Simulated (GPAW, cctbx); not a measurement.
## What do these deviations say about the bonding?

RbAlAg2Br6, Fm-3m (no. 225), a = 11.2469 Å, b = 11.2469 Å, c = 11.2469 Å, α = 90.00°, β = 90.00°, γ = 90.00°.

```csv
atom,mult.,x,y,z
Ag1,8,1/4,3/4,3/4
Rb1,4,1/2,0,0
Br1,24,0,0,0.7782
Al1,4,0,0,0
```

The start was made by putting kin elements into a known structure type; the compound need not exist, or be stable, in this form.

Absolute values of the static structure factors of the conventional cell from DFT (PBE, GPAW) against free spherical atoms, in electrons:

| hkl | d (Å) | free atoms | crystal |
| --- | --- | --- | --- |
| 111 | 6.493 | 48.64 | 48.81 |
| 020 | 5.623 | 107.32 | 110.28 |
| 022 | 3.976 | 294.80 | 291.87 |
| 131 | 3.391 | 123.94 | 124.52 |
| 222 | 3.247 | 834.37 | 836.41 |
| 040 | 2.812 | 1110.60 | 1111.99 |
| 133 | 2.580 | 269.15 | 269.87 |
| 042 | 2.515 | 32.12 | 31.92 |
| 242 | 2.296 | 204.99 | 205.62 |
| 333 | 2.164 | 398.05 | 398.84 |

**Question.** Which way does charge move, and which reflections show it best?

Project each element's phase sum on the total phase. |F| rises if density moves to atoms that scatter in phase and falls if it moves to atoms that scatter against it; the rule is for low angles, since changes of shape take over beyond. Where all elements are in phase the terms compete, and the compactness of the donor's and the acceptor's density matters too.

| hkl | Ag in phase | Rb in phase | Br in phase | Al in phase | change (e) | (%) |
| --- | --- | --- | --- | --- | --- | --- |
| 111 | 0.0 | -4.0 | +4.2 | +4.0 | +0.17 | +0.4 |
| 020 | -8.0 | +4.0 | +8.5 | +4.0 | +2.96 | +2.8 |
| 022 | +8.0 | +4.0 | -7.0 | +4.0 | -2.93 | -1.0 |
| 131 | 0.0 | +4.0 | +1.2 | -4.0 | +0.57 | +0.5 |
| 222 | +8.0 | -4.0 | +22.5 | -4.0 | +2.04 | +0.2 |
| 040 | +8.0 | +4.0 | +22.1 | +4.0 | +1.39 | +0.1 |
| 133 | 0.0 | +4.0 | +6.7 | -4.0 | +0.72 | +0.3 |
| 042 | -8.0 | +4.0 | +6.6 | +4.0 | -0.20 | -0.6 |

Low-angle reflections that set elements apart and change by more than 0.05 e: 111, 020, 022, 131, 222, 133 and 042. The signs fit a gain of density on Br and a loss on Ag, Rb and Al, apart from 042. The best witness is 020, +2.8 %, where Br enters with +8.5. The real-space density agrees: Voronoi charges Ag +0.55, Rb +0.10, Br -0.24, Al +0.26 e. The shortest bond, Br–Al, has Δρ = +0.09 e/Å³ at its midpoint, a covalent bond charge.

Run times and hardware (RbAlAg2Br6), on shared hosts:

| program | run | level | atoms | k-mesh | cutoff | hardware | wall time |
| --- | --- | --- | --- | --- | --- | --- | --- |
| GPAW | relaxation | PBE | 10 | 2×2×2 | 570 eV | 4 MPI ranks of Arm Neoverse V1 | 46 s |
| GPAW | SCF and density | PBE | 10 | 3×3×3 | 450 eV | 4 MPI ranks of Arm Neoverse V1 | 22 s |
| cctbx | structure factors | – | – | – | – | 1 thread of Arm Neoverse V1 | 0.4 s |

Each time is that of one step. Some steps read the files of earlier runs, which need not all be listed here.

[Outputs are excerpts: Python notices, other lines and further rows are left out; steps that failed or that the build refused (PBEsol, TPSS) are not shown.]

[Logs are printed without paths, hosts, clocks, repeated set-up lines and the standing remarks that a program may print on its own settings, such as how far it seeks lower states.]
